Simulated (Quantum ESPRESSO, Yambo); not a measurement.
## CaO (honeycomb monolayer): changed settings of a GW run in Yambo

A base run on CaO (honeycomb monolayer), then changed inputs.

Main program and level: Yambo 5.3.0; PBE and many-body steps on it, plane waves.

Most raw output is cut from this account.

### 1. The starting structure

The cell holds 2 atoms: 1 Ca and 1 O. Cell: a = 3.770 Å, b = 3.770 Å, c = 14.000 Å, α = 90.0°, β = 90.0°, γ = 120.0°. Vacuum lies along c.

Coordinates:

```xyz
2
Lattice="3.7697 0.0000 0.0000 -1.8848 3.2646 0.0000 0.0000 0.0000 14.0000" Properties=species:S:1:pos:R:3
Ca    0.0000    2.1764    6.9992
O     1.8848    1.0882    7.0008
```

The structure was relaxed with PBE. The runs that relaxed it are not among those shown.

### 2. Base

This step: Yambo 5.3.0; G0W0 on PBE, plane waves, norm-conserving pseudopotentials.

Now the one-shot GW correction: screening in the RPA, then the self-energy of the levels asked for.

The input, gw2.in:

```
HF_and_locXC
gw0
dyson
ppa
em1d
rim_cut
rim_w
RandQpts= 3000000
RandGvec= 100 RL
CUTGeo= "slab z"
RandGvecW= 9 RL
EXXRLvcs= 72 Ry
VXCRLvcs= 288 Ry
Chimod= "HARTREE"
% BndsRnXp
 1 | 217 |
%
NGsBlkXp= 13 Ry
% LongDrXp
 1 | 1 | 0 |
%
% GbndRnge
 1 | 217 |
%
DysSolver= "n"
ExtendOut
PPAPntXp= 27.21138 eV
% QPkrange
 4 | 4 | 7 | 10 |
 1 | 1 | 7 | 10 |
%
```

Launch:

```console
$ OMP_NUM_THREADS=1 mpirun -n 4 yambo -F gw2.in -J gw2 -C gw2 > gw2.log
```

The job ended after 16 min (4 MPI ranks of Arm Neoverse V1, shared host; peak memory 2.8 GiB).

Numbers from this step:

```
G0W0 gap on the points computed              : 4.925 eV
starting gap on the mesh                     : 2.570 eV
k of the valence top                         : 0, -0.5, 0
k of the conduction bottom                   : 0, 0, 0
least direct G0W0 gap on the computed points : 5.674 eV
Z at the valence top                         : 0.7885
Z at the conduction bottom                   : 0.9126
```

The gap on the mesh goes from 2.57 eV to 4.93 eV, a correction of +2.35 eV.

### 3. Damping of G

gw6.in, as its differences from gw2.in of step 2:

```diff
@@ -31 +31,2 @@
 %
+GDamping= 0.5 eV
```

Launch:

```console
$ OMP_NUM_THREADS=1 mpirun -n 4 yambo -F gw6.in -J gw6,gw2_W -C gw6 > gw6.log
```

The job ended after 7.7 min (4 MPI ranks; peak memory 2.8 GiB).

This step gave:

- G0W0 gap on the points computed: 4.928 eV
- starting gap on the mesh: 2.570 eV
- k of the valence top: 0, -0.5, 0
- k of the conduction bottom: 0, 0, 0
- least direct G0W0 gap on the computed points: 5.677 eV
- Z at the valence top: 0.7887
- Z at the conduction bottom: 0.9128

Against G0W0 in Yambo (6×6×1 mesh, 217 bands, screening to 176.9 eV, Godby-Needs plasmon pole), the gap moves by +0.003 eV.

### 4. Scissors in G

gw7.in, as its differences from gw6.in of step 3:

```diff
@@ -31,2 +31,4 @@
 %
-GDamping= 0.5 eV
+% GfnQP_E
+ 0.5 | 1.0 | 1.0 |
+%
```

Launch:

```console
$ OMP_NUM_THREADS=1 mpirun -n 4 yambo -F gw7.in -J gw7,gw2_W -C gw7 > gw7.log
```

The job ended after 7.5 min (4 MPI ranks; peak memory 2.8 GiB; 30 min of CPU time).

This step gave:

| Property | Result |
| --- | --- |
| G0W0 gap on the points computed | 4.954 eV |
| starting gap on the mesh | 2.570 eV |
| k of the valence top | 0, -0.5, 0 |
| k of the conduction bottom | 0, 0, 0 |
| least direct G0W0 gap on the computed points | 5.702 eV |
| Z at the valence top | 0.7891 |
| Z at the conduction bottom | 0.9165 |

The program's own table gives 4.996 eV, which is too large where the input levels are shifted: this version takes Σc at the unshifted level E₀, yet steps from the shifted one. The value above is the Newton step from E₀, E₀ + Z(Σc + Σx − Vxc), rebuilt from the printed columns.

### 5. One G vector of screening

gw8.in, as its differences from gw7.in of step 4:

```diff
@@ -17,3 +17,3 @@
 %
-NGsBlkXp= 13 Ry
+NGsBlkXp= 1 RL
 % LongDrXp
@@ -31,4 +31 @@
 %
-% GfnQP_E
- 0.5 | 1.0 | 1.0 |
-%
```

Launch:

```console
$ OMP_NUM_THREADS=1 mpirun -n 4 yambo -F gw8.in -J gw8 -C gw8 > gw8.log
```

Run time: 85 s. Hardware: 4 MPI ranks; peak memory 2.7 GiB.

The run stopped with an error after 85 s.

The program's words: [ERROR] STOP signal received while in[09.01] RIM-W interpolation [ERROR] G_max 61 for RIM-W is higher than G_max 1 of vX

The fault put into this input: one G vector of screening.

### 6. One G vector of screening

gw9.in, as its differences from gw8.in of step 5:

```diff
@@ -10,3 +10,3 @@
 CUTGeo= "slab z"
-RandGvecW= 9 RL
+RandGvecW= 5 RL
 EXXRLvcs= 72 Ry
```

Launch:

```console
$ OMP_NUM_THREADS=1 mpirun -n 4 yambo -F gw9.in -J gw9,gw8_W -C gw9 > gw9.log
```

Run time: 5.7 s. Hardware: 4 MPI ranks; peak memory 1.7 GiB.

The run stopped with an error after 5.7 s.

The program's words: [ERROR] STOP signal received while in[09.01] RIM-W interpolation [ERROR] G_max 35 for RIM-W is higher than G_max 1 of vX

The fault put into this input: one G vector of screening.

### 7. One G vector of screening

gw10.in, as its differences from gw9.in of step 6:

```diff
@@ -10,3 +10,3 @@
 CUTGeo= "slab z"
-RandGvecW= 5 RL
+RandGvecW= 3 RL
 EXXRLvcs= 72 Ry
```

Launch:

```console
$ OMP_NUM_THREADS=1 mpirun -n 4 yambo -F gw10.in -J gw10,gw8_W -C gw10 > gw10.log
```

It took 5.8 s on 4 MPI ranks; peak memory 1.7 GiB.

The run stopped with an error after 5.8 s.

The program's words: [ERROR] STOP signal received while in[09.01] RIM-W interpolation [ERROR] G_max 23 for RIM-W is higher than G_max 1 of vX

The fault put into this input: one G vector of screening.

### 8. One G vector of screening

gw11.in, as its differences from gw10.in of step 7:

```diff
@@ -10,3 +10,3 @@
 CUTGeo= "slab z"
-RandGvecW= 3 RL
+RandGvecW= 1 RL
 EXXRLvcs= 72 Ry
```

Launch:

```console
$ OMP_NUM_THREADS=1 mpirun -n 4 yambo -F gw11.in -J gw11,gw8_W -C gw11 > gw11.log
```

Wall time 5.5 s (4 MPI ranks); peak memory 1.7 GiB.

The run stopped with an error after 5.5 s.

The program's words: [ERROR] STOP signal received while in[09.01] RIM-W interpolation [ERROR] G_max 13 for RIM-W is higher than G_max 1 of vX

The fault put into this input: one G vector of screening.

### 9. Side by side

Times are wall times on 4 MPI ranks of Arm Neoverse V1, shared host, good to a factor of about two.

| run | mesh | bands | screening cutoff (eV) | DFT gap (eV) | gap on the mesh (eV) | direct (eV) | time |
| --- | --- | --- | --- | --- | --- | --- | --- |
| base | 6×6×1 | 217 | 176.9 | 2.570 | 4.925 | 5.674 | 16 min |
| damping of G | 6×6×1 | 217 | 176.9 | 2.570 | 4.928 | 5.677 | 7.7 min |
| scissors in G | 6×6×1 | 217 | 176.9 | 2.570 | 4.954 | 5.702 | 7.5 min |

### 10. What came out

```yaml
base: 4.925 eV
damping_of_g: 4.928 eV
scissors_in_g: 4.954 eV
known_limits: not at the basis limit
```

What this shows: Damping of G: +0.003 eV against base (keys changed: GDamping). Scissors in G: +0.029 eV against base (keys changed: GfnQP_E). Bands and cutoff are finite, so the gap is not at the basis limit. The miss can reach some tenths of an eV and take either sign; the mesh is an error of its own. In the G0W0 runs levels were corrected at 2 k points alone, so a gap called «on the mesh» is the least over those, and an edge elsewhere would be missed.

[Paths, hosts, dates, memory and timing lines, banners, echoed tables and standing remarks are left out of the program output.]

[Logs are printed without paths, hosts, clocks, repeated set-up lines and the standing remarks that a program may print on its own settings, such as how far it seeks lower states.]

[Runs of the session that timed out or met a known fault of the program may be left out.]

[Hosts, paths, dates, database ids (printed as entryN), source tags and the programs' standing remarks are cut or masked in the printed files.]

[This study's Quantum ESPRESSO runs used version 7.5.]
